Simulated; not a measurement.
# Relaxation energies, vertical level and residence time of an excess electron in a model yttrium aluminosilicate glass

An insulating glass exposed to radiation or a high field takes up stray electrons. Whether they drift on or stay as trapped charge depends on how far the network relaxes around them. Here one electron is added to a 164-atom periodic model of amorphous 64SiO₂–25Y₂O₃–11Al₂O₃ (mol %). We ask for the two relaxation energies, the move of the trap level, the residence time, and whether the midpoint of two eigenvalues gives the vertical energy of the trapped state. The first attempt at the trapping energy below contains an error, which a later check exposes and which is then put right.

## The cell and its energies

The structure was made by simulation and relaxed with the PBE functional. $R_0$ is the relaxed structure of the neutral cell, $R_q$ that of the cell with the extra electron. All energies are computed, and the large constant removed from the total energies cancels in every difference.

| quantity | symbol | value | unit | origin |
| --- | --- | --- | --- | --- |
| energy of the neutral cell on its own structure R₀, less −167093 eV | $E_0(R_0)$ | −0.10963 | eV | computed [1] |
| energy of the charged cell on R₀ (first step of its relaxation), same zero | $E_q(R_0)$ | 8.78440 | eV | computed [1] |
| energy of the charged cell on its relaxed structure R_q | $E_q(R_q)$ | 8.64735 | eV | computed [1] |
| energy of the neutral cell on R_q | $E_0(R_q)$ | 0.30835 | eV | computed [1] |
| lowest empty level of the neutral cell on R₀, on the runs' scale (zero at the mean electrostatic potential) | $\epsilon_0(R_0)$ | 8.9158 | eV | computed [1] |
| lowest empty level of the neutral cell on R_q | $\epsilon_0(R_q)$ | 8.3012 | eV | computed [1] |
| the same level in the charged cell on R_q (now filled in one spin) | $\epsilon_q(R_q)$ | 8.5504 | eV | computed [1] |
| distance from the highest filled to the lowest empty level of the neutral cell on R₀, zone centre (either may be an isolated state) | $E_g$ | 3.64 | eV | computed [1] |
| temperature | $T$ | 300 | K | chosen condition |
| attempt frequency | $\nu$ | 1.00×10¹³ | 1/s | assumed, of the order of a lattice vibration |
| unscreened image energy of a unit point charge in this cell, αe²/(8πε₀V^(1/3)) | $u$ | 1.55 | eV | from the cell, by an Ewald sum |

[1] Computed: unnamed code, Kohn-Sham DFT, PBE, PAW, plane waves; PAW set soft_1.

Constants: $k_B$ = 8.6173×10⁻⁵ eV/K.

## First attempt: depth from the level

Let $\lambda_q$ be the energy gained when the network relaxes around the electron. If an escape costs $\lambda_q$ and is tried $\nu$ times per second, each try succeeds with probability $e^{-\lambda_q/k_BT}$. The chance $P$ that the electron is still there obeys

$$\frac{dP}{dt}=-\nu e^{-\lambda_q/k_BT}P,\qquad P=e^{-t/\tau},\qquad \tau=\nu^{-1}e^{\lambda_q/k_BT},$$

and the mean stay is $\int_0^\infty P\,dt=\tau$.

The electron occupies the lowest empty level of the neutral cell. Relaxation lowers that level by

$$\Delta\epsilon=\epsilon_0(R_0)-\epsilon_0(R_q)=8.9158-8.3012=0.615\ \text{eV}.$$

To leave, the electron must climb back by the same amount, so $\lambda_q=0.615$ eV and

$$\tau=\frac{\exp\left[0.615/(8.6173\times10^{-5}\times300)\right]}{1.00\times10^{13}\ \text{s}^{-1}}=0.0021\ \text{s}.$$

## The check and the repair

The energy gained by relaxation can be read directly from the total energy of the charged cell:

$$\lambda_q=E_q(R_0)-E_q(R_q)=8.78440-8.64735=0.137\ \text{eV}.$$

The first value exceeds the whole fall in energy, which is impossible. The fault lies in treating the level as if the network moved for nothing. Distorting the network costs the strain energy

$$\lambda_0=E_0(R_q)-E_0(R_0)=0.30835-(-0.10963)=0.418\ \text{eV}.$$

The energy to add an electron at fixed atoms is $V(R)=E_q(R)-E_0(R)$. Subtracting its values at the two structures gives

$$V(R_0)-V(R_q)=[E_q(R_0)-E_q(R_q)]+[E_0(R_q)-E_0(R_0)]=\lambda_q+\lambda_0 .$$

This is an identity. The fall of the level pays for the strain as well as the trapping. When the electron returns to the frontier level of the unrelaxed network, the strain energy is given back, and the net cost is $\lambda_q$. The corrected residence time is

$$\tau=\frac{\exp\left[0.137/(8.6173\times10^{-5}\times300)\right]}{1.00\times10^{13}\ \text{s}^{-1}}=2.0\times10^{-11}\ \text{s}.$$

## How far the level moves

The vertical levels are

$$V(R_0)=8.78440-(-0.10963)=8.8940\ \text{eV},$$

$$V(R_q)=8.64735-0.30835=8.3390\ \text{eV}.$$

Their difference is 0.555 eV, equal to $\lambda_q+\lambda_0=0.137+0.418=0.555$ eV, as the identity requires. This is the move of the trap level. The empty eigenvalue moves slightly further, by 0.615 eV, because it isn't exactly the vertical energy at either structure.

For harmonic energies along one displacement $Q$, with minima at $0$ and $Q_1$,

$$E_0=E_0(R_0)+\tfrac12k_0Q^2,\qquad E_q=E_q(R_q)+\tfrac12k_q(Q-Q_1)^2,$$

so that $\lambda_0=\tfrac12k_0Q_1^2$ and $\lambda_q=\tfrac12k_qQ_1^2$. Equal stiffness would make them equal.

## The midpoint of two eigenvalues

Let the level have occupation $f$ at fixed atoms, with density $n=\sum_jf_j|\phi_j|^2$ and Kohn–Sham operator $h$. Differentiating the energy gives

$$\frac{\partial E}{\partial f}=\langle\phi|h|\phi\rangle+\sum_jf_j\epsilon_j\frac{\partial}{\partial f}\langle\phi_j|\phi_j\rangle=\epsilon(f),$$

because the orbitals stay normalised. This is Janak's theorem, and it makes the vertical energy an integral. If $\epsilon$ is linear in $f$, with $U=\epsilon_q(R_q)-\epsilon_0(R_q)$,

$$V(R_q)=\int_0^1[\epsilon_0(R_q)+Uf]\,df=\frac{\epsilon_0(R_q)+\epsilon_q(R_q)}2 .$$

The numbers are

$$V_{\rm SJ}=\frac{8.3012+8.5504}{2}=8.4258\ \text{eV},$$

$$U=8.5504-8.3012=0.249\ \text{eV}.$$

$U$ is the curvature of the energy in $f$. Its positive sign means that the self-interaction of the localised state outweighs its interaction with periodic images and background. On $R_0$ the corresponding test is

$$\delta(R_0)=V(R_0)-\epsilon_0(R_0)=8.8940-8.9158=-0.022\ \text{eV},$$

a near agreement, as expected for a state spread over the cell. On $R_q$ the part of the spin found within the atomic spheres gathers on a few atoms:

Atoms with the largest spin moments in the charged, relaxed cell (moments in spheres about the atoms) (computed: unnamed code, Kohn-Sham DFT, PBE, PAW, plane waves; PAW set soft_1):

| atom | moment (μB) | share of the summed magnitudes |
| --- | --- | --- |
| Y | 0.038 | 0.23 |
| Y | 0.022 | 0.13 |
| O | 0.0076 | 0.046 |

Two yttrium atoms hold 0.36 of the summed magnitudes. That sum is below 0.2 μB, however, so most of the spin of one unpaired electron lies outside the atomic spheres.

## What the comparison shows

| quantity | this estimate | held against | unit | estimate less reference |
| --- | --- | --- | --- | --- |
| vertical level on R_q: midpoint of two eigenvalues against the difference of total energies | 8.4258 | 8.3390 (a) | eV | +0.087 |
| the neutral cell's eigenvalue alone against the same difference | 8.3012 | 8.3390 (a) | eV | −0.038 |
| relaxation energy of the charged cell against the strain energy of the neutral one (equal for equal parabolas) | 0.137 | 0.418 (a) | eV | −0.281 (−67 %) |

(a) Full calculation, as in [1].

The references are total energies from the same set of calculations, not measurements. The midpoint test therefore examines only the linearity of $\epsilon(f)$, and linearity fails: the midpoint is 0.087 eV too high. The empty eigenvalue alone comes closer only because it omits a rise that the midpoint overcounts.

The image interaction can't be the cause. Its energy is quadratic in $f$, so its part of $\epsilon$ is linear. Spreading of the orbital as it fills would weaken the later rise and put the midpoint too low, the wrong sign. Local exchange has the right sign. Where the trapped electron dominates the density, its exchange energy varies as $-f^{4/3}$ for a fixed orbital and contributes $-bf^{1/3}$ to $\epsilon$, with $b>0$. The mean of this term is $-3b/4$ and its midpoint $-b/2$, which is too high by $b/4$. The spin found outside the spheres fits this explanation, but that it accounts for the full miss is conjecture.

The relaxation energies are far from equal. Either the charged network is about three times softer along the displacement, or the electron on $R_0$ occupies an extended state below the trapped state's own parabola. The four energies can't decide, but the full calculation shows that on $R_0$ the spin is spread over the whole cell, with no atom dominating. The electron thus starts in an extended state, as the small $\delta(R_0)$ suggests; some difference in stiffness may add to the effect.

This matters for the finite-size error. With static and electronic dielectric constants $\varepsilon_s$ and $\varepsilon_\infty$, an extended initial state makes $\lambda_q$ too large by about $u/\varepsilon_s$. For an assumed $\varepsilon_s$ near 10 this is about 0.15 eV, as large as $\lambda_q$ itself, so binding would not be established. The strain energy errs the other way. The neutral cell on $R_q$ keeps the ionic polarisation of the trapped charge, so $\lambda_0$ lacks $u(1/\varepsilon_\infty-1/\varepsilon_s)$, some 0.4 eV for $\varepsilon_\infty$ near 3. The dielectric constants of the model weren't computed, so no correction is applied.

At 300 K, each 0.06 eV in $\lambda_q$ changes $\tau$ about tenfold. The uncorrected answer is thus a stay of some $10^{-11}$ s, but the size correction would shorten it and could remove the trap. The error of PBE acts the other way: it spreads excess electrons too readily and understates both relaxation energies, so the true stay would be longer on that account.

## Range of validity

- **Temperature.** The release law needs $k_BT$ well below the barrier, which may itself exceed $\lambda_q$. When they become comparable, the electron is no longer held between attempts. On cooling, tunnelling and quantised vibrations take over. For the assumed $\nu$ the vibrational quantum is about 0.04 eV, already above $k_BT$ at 300 K, so the classical law is only a rough guide there.
- **Size.** The image terms fall as the inverse cube root of the cell volume. Only in a large cell, or after correction, do the energies describe an isolated electron. The frontier level of a small cell is also not a mobility edge, and another sample of the glass has other traps.
- **Electron concentration.** The results concern one electron far from others. At higher concentrations, repulsion, pairing and the filling of deeper traps take over.
- **Coupling.** The equality of $\lambda_q$ and $\lambda_0$ needs harmonic motion, equal stiffness and the same localised state throughout. With weak coupling the electron stays extended; with very strong coupling bonds rearrange and the parabolas fail. The identity for the level move survives both, while the midpoint rule holds only where $\epsilon$ is linear in occupation.

Wall times in the study that this comes from, which may hold more runs than are used here (Y11Al5Si14O52, 164 atoms, k-mesh 1×1×1, cutoff 420 eV), all on 4 threads of Intel Xeon Platinum 8375C at 2.90GHz (Ice Lake), shared host:

| run | level | charge | runs | wall time |
| --- | --- | --- | --- | --- |
| relaxation of atoms | PBE | 0 | 1 | 3.8 min |
| SCF and DOS | PBE | 0 | 2 | 49 to 50 s each |
| SCF and DOS | PBE, spin-polarised | -1 | 2 | 1.7 to 1.9 min each |
| relaxation of atoms | PBE, spin-polarised | -1 | 1 | 7 min |
| relaxation of atoms | PBE, spin-polarised | +1 | 1 | 6.4 min |
